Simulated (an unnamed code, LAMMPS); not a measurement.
# Liquid K(I,Br) at 1000 K (70 atoms): cheaper and dearer calculations compared, part 2 of 3

Aim: see how far forces, energy, pressure and gap of liquid K(I,Br) at 1000 K (70 atoms) move when the settings change, and what each change costs. A setting counts as converged where the r.m.s. difference of forces stays under 1 % of the r.m.s. force.

unnamed code; Kohn-Sham DFT, PBE, PAW (set soft_2, large core), plane waves.

The cell: 35 K, 28 I and 7 Br. The starting topology of bonds comes from the classical model. The ion parameters were fitted for water, not for melts. Only the Γ point is sampled in the main run, in a cell whose shortest periodic width is 15 Å. Spin–orbit coupling is left out.

So far. Step 4 (Cutoff 350 eV): Forces differ from the reference by 0.26 meV/Å r.m.s., 0.11 % of their size, well within a tolerance of 1 %; the energy by +3.0 meV/atom.

### Step 5. Functional RPBE

This functional strengthens the gradient correction of exchange, which tends to weaken binding against PBE.

This step: Kohn-Sham DFT, RPBE, PAW (set soft_2, large core), plane waves (unnamed code).

Contents of input.yaml:

```yaml
crystal:
  lattice:
    - [15.4897, 0.0, 0.0]
    - [0.0, 15.4897, 0.0]
    - [0.0, 0.0, 15.4897]
  atoms:
    [... the 70 atom lines of step 3 ...]
kpoints:
  mp_grid: { grid: [1, 1, 1] }
hamiltonian:
  xc: rpbe
  pseudopotentials: { kind: paw, core: large }
scf:
  occupations: { method: fixed }
output:
  forces: true
  stress: true
  populations: true
  dos:
    method: { smearing: { sigma: 0.15 } }
    de: 0.1
    projected: { site_lists: { Br: [Br], I: [I], K: [K] } }
  eigenvalues: true
```

Started as:

```console
$ dft run input.yaml --threads 8 --pin off --max-ram 15872MiB --backend cpu --events-out ev --progress --plain --runs-dir out
```

Numbers of over 12 decimals in the logs are rounded to 6 here.

The log of the run:

```text
[...]
Crystal: 70 atoms, lattice volume = 3716.456 Å³
Basis set: ecut = 420 eV, 72599 PW (Γ), exchange–correlation on 216×216×216 points (8 copies of the dense FFT grid, shifted against one another)
Bands: 350, of which v1, the nominal top of the filled ones, is band 280 counted from 1 (279 counted from 0)
Symmetry: 1 space group operations
[...]
k-points: 1
[...]
SCF iter   1: F=—  HF=-218565.642874 eV  |F-HF|=—  |Δ(HF+E_count)|=         —  Δρ=2.54e-2  dr2=4.35e1  ethr=3.10e-3  ⟨swp⟩=6.0  Hψ=1110  notcnv=0  defer=68
[...]
SCF iter   9: F=—  HF=-218548.445545 eV  |F-HF|=—  |Δ(HF+E_count)|=   1.33e-6  Δρ=1.92e-6  dr2=2.16e-7  ethr=5.36e-10  ⟨swp⟩=2.0  Hψ=565  notcnv=0  defer=68
SCF iter  10: F=-218548.445545 eV  HF=-218548.445545 eV  |F-HF|=6.75e-9  |Δ(HF+E_count)|=   1.19e-7  Δρ=5.34e-7  dr2=1.82e-8  ethr=1.79e-11  ⟨swp⟩=26.0  Hψ=2971  notcnv=0
SCF 1 converged in 10 iterations: F = -218548.445545 eV  dr2 = 1.82e-8
[...]
SCF converged after 10 iterations
Free energy (F): -218548.445545 eV
[...]
Internal energy: -218548.445545 eV  (E = F + TS)
E sigma→0 (E₀):  -218548.445545 eV
Fermi energy:    1.158292 eV
[...]
Σ components = -218548.445545   (vs F -218548.445545, Δ=0.00e0)
--- Forces (eV/Å), atoms counted from 1 ---
  atom   1  K     -0.14329273    -0.05708668    -0.01084773
  atom   2  K     -0.11843997     0.01951666    -0.07413765
  atom   3  K     -0.45450338     0.36179380    -0.05399607
  atom   4  K     -0.17689668     0.11750133    -0.28800759
[...]
atom  70  Br     0.06112246     0.56793045     0.08023430
  max |Σ_I F_I| component: 2.09e-5 eV/Å
--- Stress (GPa, compression-positive) ---
        1.024770      -0.118444       0.057958
       -0.118444       0.778415       0.066601
        0.057958       0.066601       1.095009
  P = ⅓ Tr σ = 0.9661 GPa (9.661 kbar)
--- Band table (eV) ---
[...]
--- Löwdin populations: 70 sites ---
  site symbol       q [e]
     0      K      8.2428
     1      K      8.2705
     2      K      8.2656
[...]
69     Br      7.7172
  spilling = 0.003315 (of n_electrons = 560.000000)
```

It took 25 s on 8 threads of Arm Neoverse V2, shared host; peak memory 4 GiB; 3.1 min of CPU time.

Forces differ from the reference by 40 meV/Å r.m.s., 17 % of their size; the pressure by +0.74 GPa and the gap by +0.15 eV.

### Step 6. Small-core PAW

The potentials are swapped, which tests an error that a higher cutoff doesn't remove. The valence count goes from 560 to 840 electrons, so the frozen core changes too.

This step: Kohn-Sham DFT, PBE, PAW (set soft_2), plane waves (unnamed code).

input.yaml, the sections that differ from step 5:

```yaml
hamiltonian:
  xc: pbe
  pseudopotentials: { kind: paw }
output:
  forces: true
  stress: true
  populations: true
  dos:
    method: { smearing: { sigma: 0.1 } }
    de: 0.1
    projected: { site_lists: { Br: [Br], I: [I], K: [K] } }
  eigenvalues: true
# crystal, kpoints, scf: as in step 5
```

The log of the run:

```text
[...]
Crystal: 70 atoms, lattice volume = 3716.456 Å³
Basis set: ecut = 420 eV, 72599 PW (Γ), exchange–correlation on 216×216×216 points (8 copies of the dense FFT grid, shifted against one another)
Bands: 504, of which v1, the nominal top of the filled ones, is band 420 counted from 1 (419 counted from 0)
Symmetry: 1 space group operations
[...]
k-points: 1
[...]
SCF iter   1: F=—  HF=-283762.372618 eV  |F-HF|=—  |Δ(HF+E_count)|=         —  Δρ=7.13e-4  dr2=1.10e-1  ethr=1.77e-3  ⟨swp⟩=7.0  Hψ=1701  notcnv=0  defer=81
[...]
SCF iter   7: F=—  HF=-283762.347616 eV  |F-HF|=—  |Δ(HF+E_count)|=   1.90e-6  Δρ=1.57e-6  dr2=1.53e-7  ethr=1.98e-10  ⟨swp⟩=2.0  Hψ=838  notcnv=0  defer=82
SCF iter   8: F=-283762.347616 eV  HF=-283762.347616 eV  |F-HF|=9.14e-9  |Δ(HF+E_count)|=   1.03e-7  Δρ=4.79e-7  dr2=1.57e-8  ethr=1.19e-11  ⟨swp⟩=22.0  Hψ=3661  notcnv=0
SCF 1 converged in 8 iterations: F = -283762.347616 eV  dr2 = 1.57e-8
[...]
SCF converged after 8 iterations
Free energy (F): -283762.347616 eV
[...]
Internal energy: -283762.347616 eV  (E = F + TS)
E sigma→0 (E₀):  -283762.347616 eV
Fermi energy:    1.635075 eV
[...]
Σ components = -283762.347616   (vs F -283762.347616, Δ=0.00e0)
--- Forces (eV/Å), atoms counted from 1 ---
  atom   1  K     -0.12894677    -0.02671662    -0.06225886
  atom   2  K     -0.09432174     0.07543450    -0.03462292
  atom   3  K     -0.43744721     0.37837779    -0.08831418
  atom   4  K     -0.13164790     0.07870419    -0.22443988
[...]
atom  70  Br     0.07702953     0.50236081     0.08441692
  max |Σ_I F_I| component: 8.92e-5 eV/Å
--- Stress (GPa, compression-positive) ---
        0.293520      -0.118721       0.046785
       -0.118721       0.049500       0.039776
        0.046785       0.039776       0.318781
  P = ⅓ Tr σ = 0.2206 GPa (2.206 kbar)
--- Band table (eV) ---
[...]
--- Löwdin populations: 70 sites ---
  site symbol       q [e]
     0      K      8.2479
     1      K      8.2756
     2      K      8.2735
[...]
69     Br      7.7050
  spilling = 0.002391 (of n_electrons = 840.000000)
```

The job ended after 37 s (8 threads; peak memory 4.9 GiB).

Forces differ from the reference by 0.32 meV/Å r.m.s., 0.14 % of their size.

### Step 7. Spin polarised

Spin is switched on, but no starting moments are typed.

This step: Kohn-Sham DFT, PBE, PAW (set soft_2, large core), plane waves (unnamed code).

input.yaml: that of step 6 with these lines changed.

```diff
@@ -11,3 +11,3 @@
   xc: pbe
-  pseudopotentials: { kind: paw }
+  pseudopotentials: { kind: paw, core: large }
 scf:
@@ -23 +23,3 @@
   eigenvalues: true
+magnetization:
+  spin_polarized: true
```

The log of the run:

```text
[...]
Crystal: 70 atoms, lattice volume = 3716.456 Å³
Basis set: ecut = 420 eV, 72599 PW (Γ), exchange–correlation on 216×216×216 points (8 copies of the dense FFT grid, shifted against one another)
Bands: 350, of which v1, the nominal top of the filled ones, is band 280 counted from 1 (279 counted from 0)
Symmetry: 1 space group operations
[...]
k-points: 1
[...]
SCF iter   1: F=—  HF=-218114.775975 eV  |F-HF|=—  |Δ(HF+E_count)|=         —  Δρ=1.28e-2 (↑1.28e-2 ↓1.28e-2)  dr2=4.51e1  dr2_m=0.00e0  M=0.000 μB ∫|m|=0.000 μB  β_m=0.30  ethr=3.10e-3  ⟨swp⟩=6.0  Hψ=1110  notcnv=0  defer=68
[...]
spin=Collinear: Resta preconditioning applied to the charge; magnetization (m = ρ↑ − ρ↓) channel mixes plain (no charge-response kernel on spin).
SCF iter   2: F=—  HF=-218103.761694 eV  |F-HF|=—  |Δ(HF+E_count)|=    1.10e1  Δρ=7.79e-3 (↑7.79e-3 ↓7.79e-3)  dr2=1.96e1  dr2_m=0.00e0  M=0.000 μB ∫|m|=0.000 μB  β_m=0.56  ethr=3.10e-3  ⟨swp⟩=3.0  Hψ=687  notcnv=0  defer=67
SCF iter   3: F=—  HF=-218095.990248 eV  |F-HF|=—  |Δ(HF+E_count)|=    7.77e0  Δρ=1.96e-3 (↑1.96e-3 ↓1.96e-3)  dr2=1.10e0  dr2_m=0.00e0  M=0.000 μB ∫|m|=0.000 μB  β_m=0.78  ethr=3.10e-3  ⟨swp⟩=3.0  Hψ=581  notcnv=0  defer=66
[...]
SCF iter   9: F=—  HF=-218096.219977 eV  |F-HF|=—  |Δ(HF+E_count)|=   8.41e-6  Δρ=1.75e-6 (↑1.75e-6 ↓1.75e-6)  dr2=9.79e-7  dr2_m=0.00e0  M=0.000 μB ∫|m|=0.000 μB  β_m=0.98  ethr=1.82e-9  ⟨swp⟩=2.0  Hψ=565  notcnv=0  defer=68
SCF iter  10: F=-218096.219979 eV  HF=-218096.219979 eV  |F-HF|=4.89e-8  |Δ(HF+E_count)|=   1.28e-6  Δρ=4.36e-7 (↑4.36e-7 ↓4.36e-7)  dr2=6.78e-8  dr2_m=0.00e0  M=0.000 μB ∫|m|=0.000 μB  ethr=1.79e-11  ⟨swp⟩=25.0  Hψ=3041  notcnv=0
SCF 1 converged in 10 iterations: F = -218096.219979 eV  dr2 = 6.78e-8
[...]
SCF converged after 10 iterations
Magnetization: 0.0000 μB (280.0000 up, 280.0000 down)
Absolute magnetization: 0.0000 μB (∫|ρ↑−ρ↓|)
[...]
Per-site moments (μB) at R_I (Å): [(0.0, 1.398233), (0.0, 1.294253), (0.0, 1.364993), (0.0, 1.335055), (0.0, 1.252863), (0.0, 1.344135), (0.0, 1.350469), (0.0, 1.426463), [...]
Free energy (F): -218096.219979 eV
[...]
Internal energy: -218096.219979 eV  (E = F + TS)
E sigma→0 (E₀):  -218096.219979 eV
Fermi energy:    1.022401 eV
[...]
Σ components = -218096.219979   (vs F -218096.219979, Δ=0.00e0)
--- Forces (eV/Å), atoms counted from 1 ---
  atom   1  K     -0.12907609    -0.02695775    -0.06178108
  atom   2  K     -0.09450093     0.07558343    -0.03434156
  atom   3  K     -0.43702630     0.37848098    -0.08804402
  atom   4  K     -0.13201257     0.07927816    -0.22498951
[...]
atom  70  Br     0.07702525     0.50237587     0.08443477
  max |Σ_I F_I| component: 6.30e-5 eV/Å
--- Stress (GPa, compression-positive) ---
        0.296072      -0.118891       0.046767
       -0.118891       0.052059       0.039916
        0.046767       0.039916       0.321548
  P = ⅓ Tr σ = 0.2232 GPa (2.232 kbar)
--- Band table (eV) ---
[...]
--- Löwdin populations: 70 sites ---
  site symbol       q [e]    m [muB]
     0      K      8.2521     0.0000
     1      K      8.2801     0.0000
     2      K      8.2776     0.0000
[...]
69     Br      7.7049     0.0000
  spilling = 0.003592 (of n_electrons = 560.000000)
```

Wall time 28 s (8 threads); peak memory 4.7 GiB.

The program notes that spin was on with no starting moments.

Forces differ from the reference by 0.004 meV/Å r.m.s., 0.0015 % of their size. The run ended on the unpolarised solution; from a start without moments that doesn't show that none is preferred.

Read from the output:

```
free energy                                      : -218096.2200 eV
free energy per atom                             : -3115.6603 eV/atom
SCF cycles                                       : 10
pressure                                         : 0.2232 GPa
r.m.s. force component                           : 0.2334 eV/Å
longest force                                    : 0.8059 eV/Å
Fermi energy                                     : 1.022 eV
gap (highest filled to lowest empty level) : 2.359 eV
spilling of the projection                       : 0.003592
```

Length of the force by element and coordination:

| element | coordination | atoms | mean length of the force (eV/Å) | spread | least | most |
| --- | --- | --- | --- | --- | --- | --- |
| Br | all | 7 | 0.352 | 0.0957 | 0.257 | 0.515 |
| Br | 3 | 4 | 0.371 | 0.103 | 0.257 | 0.515 |
| Br | 4 | 1 | 0.261 | 0 | 0.261 | 0.261 |
| Br | 5 | 2 | 0.358 | 0.0755 | 0.282 | 0.434 |
| I | all | 28 | 0.365 | 0.158 | 0.0941 | 0.806 |
| I | 4 | 4 | 0.220 | 0.101 | 0.0941 | 0.351 |
| I | 5 | 16 | 0.412 | 0.160 | 0.199 | 0.806 |
| I | 6 | 7 | 0.371 | 0.112 | 0.253 | 0.549 |
| I | 7 | 1 | 0.154 | 0 | 0.154 | 0.154 |
| K | all | 35 | 0.381 | 0.168 | 0.126 | 0.779 |
| K | 4 | 11 | 0.353 | 0.138 | 0.146 | 0.633 |
| K | 5 | 17 | 0.393 | 0.179 | 0.126 | 0.779 |
| K | 6 | 7 | 0.396 | 0.177 | 0.142 | 0.619 |

Löwdin charges by element and coordination (they lack the spilled electrons, 0.029 e an atom on average):

| element | coordination | atoms | mean charge (e) | spread | least | most |
| --- | --- | --- | --- | --- | --- | --- |
| Br | all | 7 | -0.702 | 0.0149 | -0.722 | -0.676 |
| Br | 3 | 4 | -0.713 | 0.0059 | -0.722 | -0.705 |
| Br | 4 | 1 | -0.698 | 0 | -0.698 | -0.698 |
| Br | 5 | 2 | -0.681 | 0.0045 | -0.685 | -0.676 |
| I | all | 28 | -0.666 | 0.0112 | -0.686 | -0.635 |
| I | 4 | 4 | -0.678 | 0.0053 | -0.686 | -0.673 |
| I | 5 | 16 | -0.669 | 0.0077 | -0.685 | -0.656 |
| I | 6 | 7 | -0.656 | 0.0097 | -0.666 | -0.635 |
| I | 7 | 1 | -0.648 | 0 | -0.648 | -0.648 |
| K | all | 35 | 0.731 | 0.0138 | 0.706 | 0.761 |
| K | 4 | 11 | 0.745 | 0.0081 | 0.733 | 0.761 |
| K | 5 | 17 | 0.726 | 0.0116 | 0.706 | 0.755 |
| K | 6 | 7 | 0.72 | 0.0064 | 0.708 | 0.727 |

States in the cell by windows of 1 eV, zero at the Fermi level; the larger projections on atomic orbitals stand beside the total:

| from (eV) | to (eV) | total up | total down | I p | K s | Br p | I s | K p |
| --- | --- | --- | --- | --- | --- | --- | --- | --- |
| -14 | -13 | 88.2 | 88.2 | 0.4 | 0.7 | 0.1 | 1.1 | 167.1 |
| -13 | -12 | 17.5 | 17.5 | 0.1 | 0.2 | 0.0 | 0.3 | 29.1 |
| -12 | -11 | 20.3 | 20.3 | 0.0 | 1.7 | 0.0 | 37.5 | 1.3 |
| -11 | -10 | 7.7 | 7.7 | 0.0 | 0.5 | 0.0 | 14.5 | 0.4 |
| -10 | -3 | 0.0 | 0.0 | 0.0 | 0.0 | 0.0 | 0.0 | 0.0 |
| -3 | -2 | 9.7 | 9.7 | 11.2 | 1.5 | 6.3 | 0.0 | 0.1 |
| -2 | -1 | 74.6 | 74.6 | 112.3 | 4.5 | 30.1 | 0.2 | 0.6 |
| -1 | 0 | 20.5 | 20.5 | 36.1 | 0.4 | 3.9 | 0.0 | 0.1 |
| 0 | 1 | 0.3 | 0.3 | 0.5 | 0.0 | 0.0 | 0.0 | 0.0 |
| 1 | 2 | 0.0 | 0.0 | 0.0 | 0.0 | 0.0 | 0.0 | 0.0 |
| 2 | 3 | 1.3 | 1.3 | 0.1 | 2.0 | 0.0 | 0.2 | 0.0 |
| 3 | 4 | 11.8 | 11.8 | 1.6 | 15.2 | 0.2 | 0.8 | 0.1 |
| 4 | 5 | 32.2 | 32.2 | 1.9 | 21.1 | 0.4 | 0.6 | 0.1 |

With fixed occupations the program's Fermi level is the highest filled level; weight inside the gap is the broadening of levels at its edges.

Between -26 and -14 eV lie 13 more states.

The stored curve holds about 490 of the 560 electrons; the rest, give or take the few that broadening carries across the Fermi level, lie in deeper levels below its range.

The levels nearest the highest filled one (over half full), pooled over k-points and spins:

| level less the highest filled one (eV) | occupation |
| --- | --- |
| -0.390 | 1 |
| -0.390 | 1 |
| -0.367 | 1 |
| -0.367 | 1 |
| 0 | 1 |
| 0 | 1 |
| 2.36 | 0 |
| 2.36 | 0 |
| 3.09 | 0 |
| 3.09 | 0 |
| 3.24 | 0 |
| 3.24 | 0 |

### Step 8. Support functions low

With localised support functions most steps grow linearly with size, though the diagonalisation grows faster unless the density matrix is cut; this run measures error and cost at this size.

This step: Kohn-Sham DFT, PBE, PAW (set soft_2, large core), localised support functions (low) (unnamed code).

input.yaml, the sections that differ from step 7:

```yaml
scf:
  occupations: { method: fixed }
  eigensolver: { kind: { support_functions: { accuracy: low } } }
  mixing: { beta: 0.4 }
  max_iter: 150
output:
  forces: true
  stress: true
  populations: true
  dos:
    method: { smearing: { sigma: 0.15 } }
    de: 0.1
    projected: { site_lists: { Br: [Br], I: [I], K: [K] } }
  eigenvalues: true
# crystal, kpoints, hamiltonian: as in step 7
# magnetization: removed
```

The log of the run:

```text
Warning: scf.eigensolver.kind.support_functions: disabling space-group detection — the functions' gradient is summed over unrotated k-points, so no spatial operation reduces the k-mesh or symmetrises the density; time reversal is kept, so that k and −k are solved as one point where they differ and the mesh holds both, and exact exchange and, on two spinor components, a DFT+U term hold to it where the run has them: [...]
settings of this run that can trade accuracy for cost: scf.eigensolver.kind.support_functions; scf.eigensolver.kind.support_functions.accuracy: low [...]
[...]
Crystal: 70 atoms, lattice volume = 3716.456 Å³
Basis set: ecut = 420 eV, 72599 PW (Γ), exchange–correlation on 216×216×216 points (8 copies of the dense FFT grid, shifted against one another)
Bands: 336, of which v1, the nominal top of the filled ones, is band 280 counted from 1 (279 counted from 0)
Symmetry: 1 space group operations
k-points: 1
[...]
SCF iter   1: F=—  HF=-218099.026397 eV  |F-HF|=—  |Δ(HF+E_count)|=         —  Δρ=2.25e-2  dr2=3.20e1  ethr=1.00e-1
[...]
SCF iter  14: F=—  HF=-218096.237275 eV  |F-HF|=—  |Δ(HF+E_count)|=   6.18e-4  Δρ=2.38e-5  dr2=2.39e-5  ethr=2.33e-8  κ⁻¹=6.2e-5(r=7)
SCF iter  15: F=-218096.238368 eV  HF=-218096.238368 eV  |F-HF|=2.74e-7  |Δ(HF+E_count)|=   1.09e-3  Δρ=1.07e-5  dr2=6.15e-6  ethr=4.27e-9
SCF 1 converged in 15 iterations: F = -218096.249139 eV  dr2 = 6.15e-6
[...]
output.dos: on the support functions the solved levels are converged up to 4.638 eV from the Fermi level, so that the curves end at 3.742 eV, below the run's highest bands: a larger scf.n_extra_bands or scf.max_iter (beside forces or a stress its default or more) can extend them
SCF converged after 15 iterations
Stability not checked: this state was not tested for a lower state beside it, because the mixer in use, unlike msr1, does not test its closes by its own steps (another_mixer; see scf.mixing.algorithm and scf.lower_state_search)
Free energy (F): -218096.249139 eV
[...]
Internal energy: -218096.249139 eV  (E = F + TS)
E sigma→0 (E₀):  -218096.249139 eV
Fermi energy:    1.022758 eV
[...]
Σ components = -218096.249139   (vs F -218096.249139, Δ=0.00e0)
--- Forces (eV/Å), atoms counted from 1 ---
  atom   1  K     -0.12874317    -0.02677690    -0.06213023
  atom   2  K     -0.09450278     0.07567655    -0.03456147
  atom   3  K     -0.43678097     0.37854258    -0.08792986
  atom   4  K     -0.13169166     0.07915531    -0.22484918
[...]
atom  70  Br     0.07711376     0.50235939     0.08452749
  max |Σ_I F_I| component: 2.26e-3 eV/Å
--- Stress (GPa, compression-positive) ---
        0.295409      -0.118824       0.046755
       -0.118824       0.051274       0.039842
        0.046755       0.039842       0.320650
  P = ⅓ Tr σ = 0.2224 GPa (2.224 kbar)
--- Band table (eV) ---
[...]
--- Löwdin populations: 70 sites ---
  site symbol       q [e]
     0      K      8.2520
     1      K      8.2801
     2      K      8.2775
[...]
69     Br      7.7049
  spilling = 0.003591 (of n_electrons = 560.000000)
[...]
```

The job ended after 2 min (8 threads; peak memory 4.8 GiB).

The program notes that the band table was not solved further than the SCF left it and it switched symmetry off.

Keys that differ from the reference: support_functions.accuracy = "low", scf.max_iter = 150 and scf.mixing.beta = 0.4.

Forces differ from the reference by 0.12 meV/Å r.m.s., 0.053 % of their size, well within a tolerance of 1 %; the energy by -0.42 meV/atom. It took 2 min and 15 cycles; the reference's time can't be set against it, since the two runs asked for unlike analyses.

(Continued in part 3 of 3.)

[Logs are printed without paths, hosts, clocks, repeated set-up lines and the standing remarks that a program may print on its own settings, such as how far it seeks lower states.]

[Hosts, paths, dates, database ids (printed as entryN), source tags and the programs' standing remarks are cut or masked in the printed files.]
